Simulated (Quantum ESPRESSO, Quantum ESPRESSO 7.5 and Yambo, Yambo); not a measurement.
## CdF2 (Fm-3m): Bethe-Salpeter spectra with Yambo

Wanted: excitons and ε₂ of CdF2 (Fm-3m), with cost.

Method: PBE and many-body steps on it, plane waves, in Quantum ESPRESSO 7.5 and Yambo 5.3.0.

## Step 1: Set-up

Symmetry: Fm-3m, No. 225, cubic system. The conventional cell has a = 5.388 Å, b = 5.388 Å, c = 5.388 Å, α = 90.00°, β = 90.00°, γ = 90.00°. Cd has 8 F at 2.33 Å nearest. Nearest to F lie 4 Cd at 2.33 Å. Farther neighbours and most contacts between anions are not listed.

The cell and positions come from the Crystallography Open Database and are kept as given unless a step says otherwise.

## Step 2: Empty states on the mesh, 4×4×4 mesh, 105 bands

This step: Quantum ESPRESSO 7.5; DFT, PBE, plane waves, norm-conserving pseudopotentials.

The sums over transitions need many empty states on a uniform mesh; this step solves for them.

The input, pw.in:

```
&control
  calculation = 'nscf'
  prefix = 'x'
  outdir = 'o'
  pseudo_dir = 'pseudo'
/
&system
  ibrav = 0
  nat = 3
  ntyp = 2
  ecutwfc = 94.0
  nbnd = 105
  force_symmorphic = .true.
/
&electrons
  conv_thr = 1e-9
  electron_maxstep = 80
  diago_full_acc = .true.
  diago_thr_init = 5e-6
/
ATOMIC_SPECIES
  Cd 112.41 Cd.upf
  F 18.998 F.upf
CELL_PARAMETERS angstrom
  0.0000000000 2.6940000000 2.6940000000
  2.6940000000 -0.0000000000 2.6940000000
  2.6940000000 2.6940000000 -0.0000000000
ATOMIC_POSITIONS crystal
  Cd 0.0000000000 0.0000000000 0.0000000000
  F 0.2500000000 0.2500000000 0.2500000000
  F 0.7500000000 0.7500000000 0.7500000000
K_POINTS automatic
  4 4 4 0 0 0
```

Command:

```bash
OMP_NUM_THREADS=1 mpirun -n 4 pw.x -nk 4 -in pw.in > pw.out
```

The log of the run:

```text
Program PWSCF v.7.5 starts

     This program is part of the open-source Quantum ESPRESSO suite
     for quantum simulation of materials; please cite
         "P. Giannozzi et al., J. Phys.:Condens. Matter 21 395502 (2009);
         "P. Giannozzi et al., J. Phys.:Condens. Matter 29 465901 (2017);
         "P. Giannozzi et al., J. Chem. Phys. 152 154105 (2020);
     in publications or presentations arising from this work. More details at

     Atomic positions and unit cell read from directory:
     o/x.save/

     Message from routine setup:
[...]
102.6465

          k =-0.3536-0.3536 0.3536 (  4092 PWs)   bands (ev):

[...]
89.2980  89.2980  92.8034  92.8898  93.9928  95.8825  95.8825  97.1290
    97.1290  98.6895  99.1573  99.1574  99.6998 100.5123 100.5123 102.6182
   103.1940

          k = 0.3536 0.0000 0.0000 (  4064 PWs)   bands (ev):

     [... further k-points ...]

     highest occupied, lowest unoccupied level (ev):     6.5299    9.6539

     XML data file, pseudopotentials, collected wavefunctions

=------------------------------------------------------------------------------=
   JOB DONE.
=------------------------------------------------------------------------------=
```

It took 7.5 s on 4 MPI ranks of Arm Neoverse V2, shared host; peak memory 0.35 GiB; 30 s of CPU time.

This step gave:

```
gap                                                           : 3.124 eV
k of the valence top                                          : 0.25, -0.5, -0.25
k of the conduction bottom                                    : 0, 0, 0
least direct gap                                              : 3.619 eV
k points computed                                             : 8
lowest point of the top converged band, above the valence top : 93.6212 eV
```

On this mesh the gap is 3.124 eV.

The density comes from a self-consistent run that is not shown.

## Step 3: Conversion and set-up

This step: Yambo 5.3.0; conversion and set-up on PBE, plane waves, norm-conserving pseudopotentials.

The states are converted to the many-body program's format and the q mesh is built.

Command:

```bash
(cd o/x.save; p2y > p2y.log; mv SAVE ../..); yambo > setup.log
```

The log of the run:

```text
 Yambo, version 5.3.0

 [02] CORE Variables Setup
 =========================

  [02.01] Unit cells
  ==================

  Cell kind             :  FCC
  Atoms in the cell     :  Cd  F
  number of Cd atoms    :  1
  number of F  atoms    :  2

  List of atomic masses
  Mass of Cd    :  112.4100
  Mass of F     :  18.99800

  List of atomic coordinates    : [cc]
  Cd1       :  0.000000  0.000000  0.000000  order 1
  F1       :  2.545461  2.545461  2.545461  order 2
  F2       :  7.636383  7.636383  7.636383  order 3

  Alat factors          :  5.090922  5.090922  5.090922 [a.u.]
[...]
==========================================

 IBZ Q-points                                      :   8
 BZ  Q-points                                      :   64

 K/Q-points units:
 rlu = crystal or reduced units; cc = cartesian coordinates; iku = interal k-units

 Q [1]          [rlu]:  0.000000  0.000000  0.000000
 Q [2]          [rlu]: -0.36046E-16 -0.36046E-16  0.25000
 Q [3]          [rlu]:  0.72092E-16  0.72092E-16 -0.50000
[...]
Q [7]          [rlu]:  0.13177E-16 -0.50000     -0.50000
 Q [8]          [rlu]:  0.250000 -0.500000 -0.250000

  [03.01] X indexes
  =================

   [03.01.01] Sigma indexes
   ========================

 [06] Game Over & Game summary
```

## Step 4: Screening and self-energy, 4×4×4 mesh, 105 bands, screening to 163.3 eV

Now the one-shot GW correction: screening in the RPA, then the self-energy of the levels asked for.

This step: G0W0 on PBE, plane waves, norm-conserving pseudopotentials.

The input, gw1.in:

```
HF_and_locXC
gw0
dyson
ppa
em1d
rim_cut
RandQpts= 1000000
RandGvec= 1 RL
EXXRLvcs= 94 Ry
VXCRLvcs= 376 Ry
Chimod= "HARTREE"
% BndsRnXp
 1 | 105 |
%
NGsBlkXp= 12 Ry
% LongDrXp
 1 | 1 | 1 |
%
% GbndRnge
 1 | 105 |
%
DysSolver= "n"
ExtendOut
PPAPntXp= 27.21138 eV
% QPkrange
 8 | 8 | 16 | 19 |
 1 | 1 | 16 | 19 |
%
```

Command:

```bash
OMP_NUM_THREADS=1 mpirun -n 4 yambo -F gw1.in -J gw1 -C gw1 > gw1.log
```

The log of the run:

```text
 Yambo, version 5.3.0

 [02] CORE Variables Setup
 =========================

  [... cell, symmetries and grids as in the set-up ...]

  [02.05] Energies & Occupations
  ==============================

  [X] === General ===
  [X] Electronic Temperature                        :  0.000000  0.000000 [eV K]
  [X] Bosonic    Temperature                        :  0.000000  0.000000 [eV K]
  [X] Finite Temperature mode                       : no
  [X] El. density                                   :  0.86947E+24 [cm-3]
[...]
QP @ state[ 1 ] b range                          :  16  19
   QP @ state[ 2 ] K range                          :   8   8
   QP @ state[ 2 ] b range                          :  16  19
   GF energies kind                                 : Perdew, Burke & Ernzerhof(X)+Perdew, Burke & Ernzerhof(C)
   GF WF`s kind                                     : Perdew, Burke & Ernzerhof(X)+Perdew, Burke & Ernzerhof(C)
   Xs energies kind                                 : Perdew, Burke & Ernzerhof(X)+Perdew, Burke & Ernzerhof(C)
   Xs WF`s kind                                     : Perdew, Burke & Ernzerhof(X)+Perdew, Burke & Ernzerhof(C)

 [11] Game Over & Game summary
```

Numbers from this step:

```
G0W0 gap on the points computed              : 5.313 eV
starting gap on the mesh                     : 3.124 eV
k of the valence top                         : 0.25, -0.5, -0.25
k of the conduction bottom                   : 0, 0, 0
least direct G0W0 gap on the computed points : 6.069 eV
```

The gap on the mesh goes from 3.12 eV to 5.31 eV, a correction of +2.19 eV.

The gap opens by 2.189 eV; the next steps shift the empty bands rigidly by 2.450 eV, the correction at the start's least direct gap. The exciton steps add spin-orbit coupling, which this shift does not hold.

## Step 5: Empty states on the mesh, 4×4×4 mesh, 52 bands

This step: Quantum ESPRESSO 7.5; DFT, PBE with spin-orbit coupling, plane waves, norm-conserving pseudopotentials.

Edit pw.in of step 2 so:

```diff
@@ -11,4 +11,6 @@
   ecutwfc = 94.0
-  nbnd = 105
+  nbnd = 52
   force_symmorphic = .true.
+  noncolin = .true.
+  lspinorb = .true.
 /
```

Command:

```bash
OMP_NUM_THREADS=1 mpirun -n 4 pw.x -nk 4 -in pw.in > pw.out
```

The log of the run:

```text
[banner, memory and clock lines left out]
Program PWSCF v.7.5 starts

     Atomic positions and unit cell read from directory:
     o/x.save/

     Message from routine setup:
     using ibrav=0 with symmetry is DISCOURAGED, use correct ibrav instead

     G-vector sticks info

     bravais-lattice index     =            0
     lattice parameter (alat)  =       7.1997  a.u.
     unit-cell volume          =     263.8878 (a.u.)^3
     number of atoms/cell      =            3
     number of atomic types    =            2
     number of electrons       =        34.00
[...]
29.9597  29.9597  29.9597  29.9598

          k = 0.1768 0.1768-0.1768 (  4050 PWs)   bands (ev):

[...]
28.7423  28.7425  29.9083  29.9119

          k =-0.3536-0.3536 0.3536 (  4092 PWs)   bands (ev):

[...]
6.2114   6.2114  13.7434  13.7434  15.7090  15.7090  20.8129  20.8129
    21.2967  21.2967  24.7526  24.7526  24.7653  24.7653  25.2503  25.2503
    27.7103  27.7103  29.8870  29.8875

          k = 0.3536 0.0000 0.0000 (  4064 PWs)   bands (ev):

     [... further k-points ...]

     highest occupied, lowest unoccupied level (ev):     6.5417    9.6622

     XML data file, pseudopotentials, collected wavefunctions
```

Wall time 6 s (4 MPI ranks); peak memory 0.39 GiB; 24 s of CPU time.

Numbers from this step:

```yaml
gap: 3.120 eV
k_of_the_valence_top: 0.25, -0.5, -0.25
k_of_the_conduction_bottom: 0, 0, 0
least_direct_gap: 3.535 eV
k_points_computed: 8
lowest_point_of_the_top_converged_band_above_the_valence_top: 22.43 eV
```

On this mesh the gap is 3.120 eV.

The density comes from a self-consistent run that is not shown, made with spin-orbit coupling and fully relativistic files.

## Step 6: Conversion and set-up

This step: Yambo 5.3.0; conversion and set-up on PBE with spin-orbit coupling, plane waves, norm-conserving pseudopotentials.

Command:

```bash
(cd o/x.save; p2y > p2y.log; mv SAVE ../..); yambo > setup.log
```

The log of the run:

```text
 Yambo, version 5.3.0

 [02] CORE Variables Setup
 =========================

  [02.01] Unit cells
  ==================

  Cell kind             :  FCC
  Atoms in the cell     :  Cd  F
  number of Cd atoms    :  1
  number of F  atoms    :  2

  List of atomic masses
  Mass of Cd    :  112.4100
  Mass of F     :  18.99800

  List of atomic coordinates    : [cc]
  Cd1       :  0.000000  0.000000  0.000000  order 1
  F1       :  2.545461  2.545461  2.545461  order 2
  F2       :  7.636383  7.636383  7.636383  order 3

  Alat factors          :  5.090922  5.090922  5.090922 [a.u.]
[...]
==========================================

 IBZ Q-points                                      :   8
 BZ  Q-points                                      :   64

 K/Q-points units:
 rlu = crystal or reduced units; cc = cartesian coordinates; iku = interal k-units

 Q [1]          [rlu]:  0.000000  0.000000  0.000000
 Q [2]          [rlu]: -0.36046E-16 -0.36046E-16  0.25000
 Q [3]          [rlu]:  0.72092E-16  0.72092E-16 -0.50000
[...]
Q [7]          [rlu]:  0.13177E-16 -0.50000     -0.50000
 Q [8]          [rlu]:  0.250000 -0.500000 -0.250000

  [03.01] X indexes
  =================

   [03.01.01] Sigma indexes
   ========================

 [06] Game Over & Game summary
```

(Continued in part 2 of 3.)

[Paths, hosts, dates, memory and timing lines, banners, echoed tables and standing remarks are left out of the program output.]

[Logs are printed without paths, hosts, clocks, repeated set-up lines and the standing remarks that a program may print on its own settings, such as how far it seeks lower states.]

[Runs of the session that timed out or met a known fault of the program may be left out.]

[Hosts, paths, dates, database ids (printed as entryN), source tags and the programs' standing remarks are cut or masked in the printed files.]
